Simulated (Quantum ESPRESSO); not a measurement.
# SrCaTe2 (invented, CuAu-ordered zincblende type): deformation potentials from strained cells

Aim: how do the band edges of SrCaTe2 (invented, CuAu-ordered zincblende type) move and split under small strains? The cell was relaxed beforehand at this level; its volume lies 9.9 % under that of the starting entry.

Main program and level: Quantum ESPRESSO 7.5; DFT PBE, scalar-relativistic, plane waves, SG15 norm-conserving pseudopotentials.

**1. The starting structure**

The structure is tetragonal, space group P-4m2 (No. 115). The conventional cell has a = 5.160 Å, b = 5.160 Å, c = 7.252 Å, α = 90.00°, β = 90.00°, γ = 90.00°. Ca has 4 Te at 3.09 Å nearest. Nearest to Sr lie 4 Te at 3.22 Å. Nearest to Te lie 2 Ca at 3.09 Å and 2 Sr at 3.22 Å. Farther neighbours and most contacts between anions are not listed.

Coordinates:

```cif
data_structure
_symmetry_space_group_name_H-M 'P-4m2'
_symmetry_Int_Tables_number 115
_cell_length_a 5.1604
_cell_length_b 5.1604
_cell_length_c 7.2521
_cell_angle_alpha 90.000
_cell_angle_beta 90.000
_cell_angle_gamma 90.000
_cell_volume 193.12
loop_
_atom_site_label
_atom_site_type_symbol
_atom_site_symmetry_multiplicity
_atom_site_Wyckoff_symbol
_atom_site_fract_x
_atom_site_fract_y
_atom_site_fract_z
_atom_site_occupancy
Ca1 Ca 1 a 0.00000 0.00000 0.00000 1
Sr1 Sr 1 c 0.50000 0.50000 0.50000 1
Te1 Te 2 g 0.00000 0.50000 0.23365 1
```

**2. Ground state**

The self-consistent density of the unstrained cell, on which its band runs build.

Input file scf.in:

```
 &control
    calculation='scf',
    prefix='x',
    outdir='./tmp',
    pseudo_dir='./pseudo',
    tprnfor=.true.,
    tstress=.true.,
 /
 &system
    ibrav=0,
    nat=4,
    ntyp=3,
    ecutwfc=60.0,
    occupations='fixed',
    nbnd=28,
 /
 &electrons
    conv_thr=1.0d-12,
    mixing_beta=0.7,
    electron_maxstep=100,
 /
ATOMIC_SPECIES
 Ca     40.0780  Ca.upf
 Sr     87.6200  Sr.upf
 Te    127.6000  Te.upf
CELL_PARAMETERS angstrom
     5.160378183    0.000000000    0.000000000
     0.000000000    5.160378183    0.000000000
     0.000000000    0.000000000    7.252143811
ATOMIC_POSITIONS crystal
 Ca     0.000000000   0.000000000   0.000000000
 Sr     0.500000000   0.500000000   0.500000000
 Te     0.000000000   0.500000000   0.233653210
 Te     0.500000000   0.000000000   0.766346790
K_POINTS automatic
 4 4 4 0 0 0
```

Launch:

```sh
$ OMP_NUM_THREADS=1 mpirun -n 4 pw.x -nk 4 -in scf.in > scf.out
```

What it wrote:

```text
Program PWSCF v.7.5

     This program is part of the open-source Quantum ESPRESSO suite
     for quantum simulation of materials; please cite
         "P. Giannozzi et al., J. Phys.:Condens. Matter 21 395502 (2009);
         "P. Giannozzi et al., J. Phys.:Condens. Matter 29 465901 (2017);
         "P. Giannozzi et al., J. Chem. Phys. 152 154105 (2020);
     in publications or presentations arising from this work. More details at

     Message from routine setup:
[...]
SCF correction compared to forces is large: reduce conv_thr to get better values

     Computing stress (Cartesian axis) and pressure

          total   stress  (Ry/bohr**3)                   (kbar)     P=       -0.05
  -0.00000035   0.00000000   0.00000000           -0.05        0.00        0.00
   0.00000000  -0.00000035   0.00000000            0.00       -0.05        0.00
   0.00000000   0.00000000  -0.00000034            0.00        0.00       -0.05

     Writing all to output data dir ./tmp/x.save/ :
     XML data file, charge density, pseudopotentials, collected wavefunctions

   JOB DONE.
[key lines of the parts left out:]
!    total energy              =    -486.00378312 Ry
convergence has been achieved in  12 iterations
```

It took 21 s on 4 MPI ranks of AMD EPYC 9R14 (Zen 4), shared host; peak memory 0.15 GiB; 80 s of CPU time.

A gap read on the k-mesh alone can miss the band edges.

Numbers from this step:

| Item | Value |
| --- | --- |
| free energy | -6612.4183 eV |
| energy per atom | -1653.1046 eV |
| volume per atom | 48.28 Å³ |
| pressure | -0.005 GPa |
| gap on the ground-state mesh | 2.759 eV |

At this level the gap is 2.76 eV on the k-mesh of the self-consistent run, which can miss the band edges.

**3. Effective masses**

Central differences along 13 directions give the curvature at each extremum. Two step lengths are used, which the caption names.

Input file bands.in:

```
 &control
  verbosity = 'high'
    calculation='bands',
    prefix='x',
    outdir='./tmp',
    pseudo_dir='./pseudo',
 /
 &system
  nbnd = 36
    ibrav=0,
    nat=4,
    ntyp=3,
    ecutwfc=60.0,
    occupations='fixed',
 /
 &electrons
  diago_full_acc = .true.
  diago_thr_init = 1.0d-9
    conv_thr=1.0d-12,
    mixing_beta=0.7,
    electron_maxstep=100,
 /
ATOMIC_SPECIES
 Ca     40.0780  Ca.upf
 Sr     87.6200  Sr.upf
 Te    127.6000  Te.upf
CELL_PARAMETERS angstrom
     5.160378183    0.000000000    0.000000000
     0.000000000    5.160378183    0.000000000
     0.000000000    0.000000000    7.252143811
ATOMIC_POSITIONS crystal
 Ca     0.000000000   0.000000000   0.000000000
 Sr     0.500000000   0.500000000   0.500000000
 Te     0.000000000   0.500000000   0.233653210
 Te     0.500000000   0.000000000   0.766346790
K_POINTS crystal
 212
   0.000000000  0.000000000  0.000000000 1
   0.006570398  0.000000000  0.000000000 1
   0.000000000  0.006570398  0.000000000 1
   0.000000000  0.000000000  0.009233716 1
   0.004645973  0.004645973  0.000000000 1
   0.004645973 -0.004645973  0.000000000 1
   0.004645973  0.000000000  0.006529223 1
   0.004645973  0.000000000 -0.006529223 1
      [... 204 more points cut here ...]
```

Launch:

```sh
$ OMP_NUM_THREADS=1 mpirun -n 4 pw.x -nk 4 -in bands.in > bands.out
```

What it wrote:

```text
[banner, memory and clock lines left out]
Program PWSCF v.7.5

     Atomic positions and unit cell read from directory:
     ./tmp/x.save/

     Message from routine setup:
     using ibrav=0 with symmetry is DISCOURAGED, use correct ibrav instead

     G-vector sticks info

     bravais-lattice index     =            0
     lattice parameter (alat)  =       9.7517  a.u.
     unit-cell volume          =    1303.2450 (a.u.)^3
     number of atoms/cell      =            4
     number of atomic types    =            3
     number of electrons       =        52.00
[...]
8.5574   8.8349   9.6123   9.9835

          k = 0.0000 0.0066 0.0000 ( 10159 PWs)   bands (ev):

[...]
8.5574   8.8349   9.6123   9.9835

          k = 0.0000 0.0000 0.0066 ( 10161 PWs)   bands (ev):

[...]
8.5573   8.8344   9.6125   9.9837

     [... levels at further points cut ...]
          k = 0.0379-0.5379-0.3937 ( 10242 PWs)   bands (ev):

[...]
-12.9422 -12.9357  -5.3186  -5.3103   2.0886   2.1783   3.1248   3.1745
     3.2645   3.2934   7.3800   7.6626   7.8010   7.8926   8.0529   8.1258
     8.3185   8.4872   8.6157   8.8599

     XML data file, pseudopotentials, collected wavefunctions
```

It took 2.7 min on 4 MPI ranks; peak memory 0.11 GiB; 11 min of CPU time.

This step gave:

```
gap                             : 2.759 eV
least direct gap at the extrema : 2.889 eV
```

Principal masses from central differences at 0.008 and 0.03 1/Å; none where several bands meet, where no mass tensor could be fitted or where the gap at the point is too small for a parabola; 0.04 and 0.08 1/Å away from Γ, extrapolated to zero step, since the plane-wave count jumps with k. Band extrema:

| band | point | k1 | k2 | k3 | valleys in the zone | degeneracy | E - E_VBM (eV) | direct gap there (eV) | m1 (m_e) | m2 (m_e) | m3 (m_e) | DOS mass of one valley (m_e) | conductivity mass (m_e) | non-parabolicity (1/eV) |
| --- | --- | --- | --- | --- | --- | --- | --- | --- | --- | --- | --- | --- | --- | --- |
| conduction | Γ | 0 | 0 | 0 | 1 | 1 | 2.759 | 2.889 | 0.294 | 0.294 | 0.303 | 0.297 | 0.297 | - |
| conduction | M | -0.5 | -0.5 | 0 | 1 | 2 | 3.014 | 3.014 | - | - | - | - | - | - |
| valence | M | -0.5 | -0.5 | 0 | 1 | 1 | 0 | 3.014 | 0.72 | 8.9 | 8.9 | 3.85 | 1.86 | - |
| valence | R | 0 | -0.5 | 0.5 | 2 | 1 | -0.064 | 4.079 | - | - | - | - | - | - |

The refined gap is 2.759 eV, within a few meV of the value on the ground-state mesh. Spin–orbit coupling is left out, and with these heavy atoms it can move the edges and change the masses.

**4. Ground state of the strained cell: uniform, +1 %**

Uniform scaling of the cell gives the volume potentials and the stiffness against it.

The cell differs from the one that the last finished run ended in (a 5.160 → 5.212 Å, b 5.160 → 5.212 Å, c 7.252 → 7.325 Å).

Input file relax.in:

```
 &control
    calculation='relax',
    prefix='x',
    outdir='./tmp',
    pseudo_dir='./pseudo',
    tprnfor=.true.,
    tstress=.true.,
    forc_conv_thr=1.5d-04,
    etot_conv_thr=1.0d-06,
    nstep=40,
 /
 &system
    ibrav=0,
    nat=4,
    ntyp=3,
    ecutwfc=60.0,
    occupations='fixed',
    nbnd=28,
 /
 &electrons
    conv_thr=1.0d-10,
    mixing_beta=0.7,
    electron_maxstep=100,
 /
 &ions
 /
ATOMIC_SPECIES
 Ca     40.0780  Ca.upf
 Sr     87.6200  Sr.upf
 Te    127.6000  Te.upf
CELL_PARAMETERS angstrom
     5.211981965    0.000000000    0.000000000
     0.000000000    5.211981965    0.000000000
     0.000000000    0.000000000    7.324665249
ATOMIC_POSITIONS crystal
 Ca     0.000000000   0.000000000   0.000000000
 Sr     0.500000000   0.500000000   0.500000000
 Te     0.000000000   0.500000000   0.233653210
 Te     0.500000000   0.000000000   0.766346790
K_POINTS automatic
 4 4 2 0 0 0
```

Launch:

```sh
$ OMP_NUM_THREADS=1 mpirun -n 4 pw.x -nk 4 -in relax.in > relax.out
```

What it wrote:

```text
[banner, memory and clock lines left out]
Program PWSCF v.7.5

     Message from routine setup:
     using ibrav=0 with symmetry is DISCOURAGED, use correct ibrav instead

     G-vector sticks info

     bravais-lattice index     =            0
     lattice parameter (alat)  =       9.8492  a.u.
     unit-cell volume          =    1342.7346 (a.u.)^3
     number of atoms/cell      =            4
     number of atomic types    =            3
     number of electrons       =        52.00
[...]
bfgs converged in   6 scf cycles and   5 bfgs steps
     (criteria: energy <  1.0E-06 Ry, force <  1.5E-04 Ry/Bohr)

     End of BFGS Geometry Optimization

     Final energy             =    -486.0027920183 Ry

     File ./tmp/x.bfgs deleted, as requested
Begin final coordinates

ATOMIC_POSITIONS (crystal)
[...]
Te               0.0000000000        0.5000000000        0.2339314039
Te               0.5000000000        0.0000000000        0.7660685961
End final coordinates

     XML data file, charge density, pseudopotentials, collected wavefunctions
[key lines of the parts left out:]
!    total energy              =    -486.00279202 Ry
convergence has been achieved in   8 iterations
```

Elapsed: 44 s, on 4 MPI ranks; peak memory 0.15 GiB.

No atom moved by 0.005 Å in the relaxation.

**5. Strained cell: uniform, +1 %**

The levels at the band extrema in this cell.

Input file bands.in:

```
 &control
  verbosity = 'high'
    calculation='bands',
    prefix='x',
    outdir='./tmp',
    pseudo_dir='./pseudo',
 /
 &system
  nbnd = 34
    ibrav=0,
    nat=4,
    ntyp=3,
    ecutwfc=60.0,
    occupations='fixed',
 /
 &electrons
  diago_full_acc = .true.
  diago_thr_init = 1.0d-9
    conv_thr=1.0d-10,
    mixing_beta=0.7,
    electron_maxstep=100,
 /
 ATOMIC_SPECIES
 Ca     40.0780  Ca.upf
 Sr     87.6200  Sr.upf
 Te    127.6000  Te.upf
CELL_PARAMETERS angstrom
     5.211981965    0.000000000    0.000000000
     0.000000000    5.211981965    0.000000000
     0.000000000    0.000000000    7.324665249
ATOMIC_POSITIONS crystal
 Ca     0.000000000   0.000000000   0.000000000
 Sr     0.500000000   0.500000000   0.500000000
 Te     0.000000000   0.500000000   0.233931404
 Te     0.500000000   0.000000000   0.766068596
K_POINTS crystal
 3
   0.000000000  0.000000000  0.000000000 1
   0.500000000  0.500000000  0.000000000 1
   0.500000000  0.500000000  0.000000000 1
```

Launch:

```sh
$ OMP_NUM_THREADS=1 mpirun -n 4 pw.x -nk 4 -in bands.in > bands.out
```

What it wrote:

```text
[banner, memory and clock lines left out]
Program PWSCF v.7.5

     Atomic positions and unit cell read from directory:
     ./tmp/x.save/

     Message from routine setup:
     using ibrav=0 with symmetry is DISCOURAGED, use correct ibrav instead

     Message from routine divide_et_impera:
     suboptimal parallelization: some nodes have no k-points

     G-vector sticks info

     bravais-lattice index     =            0
     lattice parameter (alat)  =       9.8492  a.u.
     unit-cell volume          =    1342.7346 (a.u.)^3
     number of atoms/cell      =            4
[...]
-37.0386 -31.2786 -31.2419 -31.2419 -31.2414 -31.2293 -31.2280 -31.2280
   -31.2280 -31.2279 -31.2226 -31.2124 -18.0476 -18.0190 -18.0190 -13.2527
   -13.2527 -13.2495  -5.7337  -5.4385   1.9198   2.8790   2.8790   2.9603
[...]
8.2519   8.5370

          k = 0.5000 0.5000 0.0000 ( 10596 PWs)   bands (ev):

[...]
8.2676   8.2676

          k = 0.5000 0.5000 0.0000 ( 10596 PWs)   bands (ev):

[...]
-13.2771 -13.2373  -5.4477  -5.4477   1.8018   1.9822   2.8303   2.9670
     2.9670   3.1355   6.1656   6.1656   6.9360   7.3029   7.9343   8.1636
     8.2676   8.2676

     XML data file, pseudopotentials, collected wavefunctions
```

Wall time 4.2 s (4 MPI ranks); peak memory 0.13 GiB.

From the highest filled level of the list; bands 1 to 26 are filled. Levels at the listed points:

| k1 | k2 | k3 | band 24 (eV) | band 25 (eV) | band 26 (eV) | band 27 (eV) | band 28 (eV) | band 29 (eV) |
| --- | --- | --- | --- | --- | --- | --- | --- | --- |
| 0 | 0 | 0 | -0.1752 | -0.1143 | -0.1143 | 2.693 | 3.016 | 4.005 |
| 0.5 | 0.5 | 0 | -0.1684 | -0.1684 | 0 | 3.03 | 3.03 | 3.801 |
| 0.5 | 0.5 | 0 | -0.1684 | -0.1684 | 0 | 3.03 | 3.03 | 3.801 |

**6. Ground state of the strained cell: uniform, -1 %**

The opposite sign, so that central differences cancel the even orders.

The cell differs from the one that the last finished run ended in (a 5.212 → 5.109 Å, b 5.212 → 5.109 Å, c 7.325 → 7.180 Å).

Changes to relax.in since step 4:

```diff
@@ -31,5 +31,5 @@
 CELL_PARAMETERS angstrom
-     5.211981965    0.000000000    0.000000000
-     0.000000000    5.211981965    0.000000000
-     0.000000000    0.000000000    7.324665249
+     5.108774401    0.000000000    0.000000000
+     0.000000000    5.108774401    0.000000000
+     0.000000000    0.000000000    7.179622373
 ATOMIC_POSITIONS crystal
```

Launch:

```sh
$ OMP_NUM_THREADS=1 mpirun -n 4 pw.x -nk 4 -in relax.in > relax.out
```

What it wrote:

```text
[banner, memory and clock lines left out]
Program PWSCF v.7.5

     Message from routine setup:
     using ibrav=0 with symmetry is DISCOURAGED, use correct ibrav instead

     G-vector sticks info

     bravais-lattice index     =            0
     lattice parameter (alat)  =       9.6542  a.u.
     unit-cell volume          =    1264.5373 (a.u.)^3
     number of atoms/cell      =            4
     number of atomic types    =            3
     number of electrons       =        52.00
[...]
bfgs converged in   6 scf cycles and   5 bfgs steps
     (criteria: energy <  1.0E-06 Ry, force <  1.5E-04 Ry/Bohr)

     End of BFGS Geometry Optimization

     Final energy             =    -486.0027256114 Ry

     File ./tmp/x.bfgs deleted, as requested
Begin final coordinates

ATOMIC_POSITIONS (crystal)
[...]
Te               0.0000000000        0.5000000000        0.2333460295
Te               0.5000000000        0.0000000000        0.7666539705
End final coordinates

     XML data file, charge density, pseudopotentials, collected wavefunctions
[key lines of the parts left out:]
!    total energy              =    -486.00272561 Ry
convergence has been achieved in   8 iterations
```

The job ended after 45 s (4 MPI ranks; peak memory 0.14 GiB).

Hardly anything moved in the relaxation; the energy changed by under 0.2 meV an atom.

**7. Strained cell: uniform, -1 %**

Changes to bands.in since step 5:

```diff
@@ -27,5 +27,5 @@
 CELL_PARAMETERS angstrom
-     5.211981965    0.000000000    0.000000000
-     0.000000000    5.211981965    0.000000000
-     0.000000000    0.000000000    7.324665249
+     5.108774401    0.000000000    0.000000000
+     0.000000000    5.108774401    0.000000000
+     0.000000000    0.000000000    7.179622373
 ATOMIC_POSITIONS crystal
@@ -33,4 +33,4 @@
  Sr     0.500000000   0.500000000   0.500000000
- Te     0.000000000   0.500000000   0.233931404
- Te     0.500000000   0.000000000   0.766068596
+ Te     0.000000000   0.500000000   0.233346030
+ Te     0.500000000   0.000000000   0.766653970
 K_POINTS crystal
```

Launch:

```sh
$ OMP_NUM_THREADS=1 mpirun -n 4 pw.x -nk 4 -in bands.in > bands.out
```

What it wrote:

```text
[banner, memory and clock lines left out]
Program PWSCF v.7.5

     Atomic positions and unit cell read from directory:
     ./tmp/x.save/

     Message from routine setup:
     using ibrav=0 with symmetry is DISCOURAGED, use correct ibrav instead

     Message from routine divide_et_impera:
     suboptimal parallelization: some nodes have no k-points

     G-vector sticks info

     bravais-lattice index     =            0
     lattice parameter (alat)  =       9.6542  a.u.
     unit-cell volume          =    1264.5373 (a.u.)^3
     number of atoms/cell      =            4
[...]
-36.3536 -30.7924 -30.7878 -30.7878 -30.7868 -30.7738 -30.7738 -30.7719
   -30.7718 -30.7681 -30.7670 -30.6005 -17.3807 -17.3511 -17.3511 -12.6297
   -12.6251 -12.6251  -5.3617  -5.0086   2.2831   3.3132   3.3132   3.3823
[...]
8.8712   9.1417

          k = 0.5000 0.5000 0.0000 (  9912 PWs)   bands (ev):

[...]
8.8821   8.8821

          k = 0.5000 0.5000 0.0000 (  9912 PWs)   bands (ev):

[...]
-12.6584 -12.6127  -5.0197  -5.0197   2.1654   2.3408   3.2703   3.4182
     3.4182   3.6069   6.6021   6.6021   7.4505   7.8796   8.5348   8.7811
     8.8821   8.8821

     XML data file, pseudopotentials, collected wavefunctions
```

Run time: 5 s. Hardware: 4 MPI ranks; peak memory 0.13 GiB.

From the highest filled level of the list; bands 1 to 26 are filled. Levels at the listed points:

| k1 | k2 | k3 | band 24 (eV) | band 25 (eV) | band 26 (eV) | band 27 (eV) | band 28 (eV) | band 29 (eV) |
| --- | --- | --- | --- | --- | --- | --- | --- | --- |
| 0 | 0 | 0 | -0.2246 | -0.1464 | -0.1464 | 2.824 | 2.975 | 4.087 |
| 0.5 | 0.5 | 0 | -0.1888 | -0.1888 | 0 | 2.995 | 2.995 | 3.844 |
| 0.5 | 0.5 | 0 | -0.1888 | -0.1888 | 0 | 2.995 | 2.995 | 3.844 |

**8. Ground state of the strained cell: along x, +1 %**

A stretch along x gives the potentials and stresses for that axis.

The cell differs from the one that the last finished run ended in (a 5.109 → 5.212 Å, b 5.109 → 5.160 Å, c 7.180 → 7.252 Å).

Changes to relax.in since step 6:

```diff
@@ -31,5 +31,5 @@
 CELL_PARAMETERS angstrom
-     5.108774401    0.000000000    0.000000000
-     0.000000000    5.108774401    0.000000000
-     0.000000000    0.000000000    7.179622373
+     5.211981965    0.000000000    0.000000000
+     0.000000000    5.160378183    0.000000000
+     0.000000000    0.000000000    7.252143811
 ATOMIC_POSITIONS crystal
```

Launch:

```sh
$ OMP_NUM_THREADS=1 mpirun -n 4 pw.x -nk 4 -in relax.in > relax.out
```

What it wrote:

```text
[banner, memory and clock lines left out]
Program PWSCF v.7.5

     Message from routine setup:
     using ibrav=0 with symmetry is DISCOURAGED, use correct ibrav instead

     G-vector sticks info

     bravais-lattice index     =            0
     lattice parameter (alat)  =       9.8492  a.u.
     unit-cell volume          =    1316.2775 (a.u.)^3
     number of atoms/cell      =            4
     number of atomic types    =            3
     number of electrons       =        52.00
[...]
bfgs converged in   7 scf cycles and   6 bfgs steps
     (criteria: energy <  1.0E-06 Ry, force <  1.5E-04 Ry/Bohr)

     End of BFGS Geometry Optimization

     Final energy             =    -486.0035463690 Ry

     File ./tmp/x.bfgs deleted, as requested
Begin final coordinates

ATOMIC_POSITIONS (crystal)
[...]
Te               0.0000000000        0.5000000000        0.2346814713
Te               0.5000000000        0.0000000000        0.7674175542
End final coordinates

     XML data file, charge density, pseudopotentials, collected wavefunctions
[key lines of the parts left out:]
!    total energy              =    -486.00354637 Ry
convergence has been achieved in   5 iterations
```

Elapsed: 74 s, on 4 MPI ranks; peak memory 0.15 GiB; 4.9 min of CPU time.

Relaxation path:

| step | energy less that of the first step (eV) | largest force (eV/Å) |
| --- | --- | --- |
| 1 | 0.0000 | 0.0484 |
| 2 | -0.0002 | 0.0422 |
| 3 | -0.0003 | 0.0353 |
| 4 | -0.0005 | 0.0250 |
| 5 | -0.0007 | 0.0110 |
| 6 | -0.0007 | 0.0016 |
| 7 | -0.0007 | 0.0014 |

Final coordinates:

```cif
data_structure
_symmetry_space_group_name_H-M 'P 1'
_symmetry_Int_Tables_number 1
_cell_length_a 5.2120
_cell_length_b 5.1604
_cell_length_c 7.2521
_cell_angle_alpha 90.000
_cell_angle_beta 90.000
_cell_angle_gamma 90.000
_cell_volume 195.05
loop_
_atom_site_label
_atom_site_type_symbol
_atom_site_fract_x
_atom_site_fract_y
_atom_site_fract_z
_atom_site_occupancy
Ca1 Ca 0.00000 0.00000 0.99898 1
Sr2 Sr 0.50000 0.50000 0.49892 1
Te3 Te 0.00000 0.50000 0.23468 1
Te4 Te 0.50000 0.00000 0.76742 1
```

From the first step to the last the energy fell by 0.001 eV, and the largest move was 0.008 Å (Sr2 and 1 other atom alike).

[end of part 1 of 2]

[Launcher and loader lines and one remark on files are left out of these logs.]

[Logs are printed without paths, hosts, clocks, repeated set-up lines and the standing remarks that a program may print on its own settings, such as how far it seeks lower states.]

[Hosts, paths, dates, database ids (printed as entryN), source tags and the programs' standing remarks are cut or masked in the printed files.]
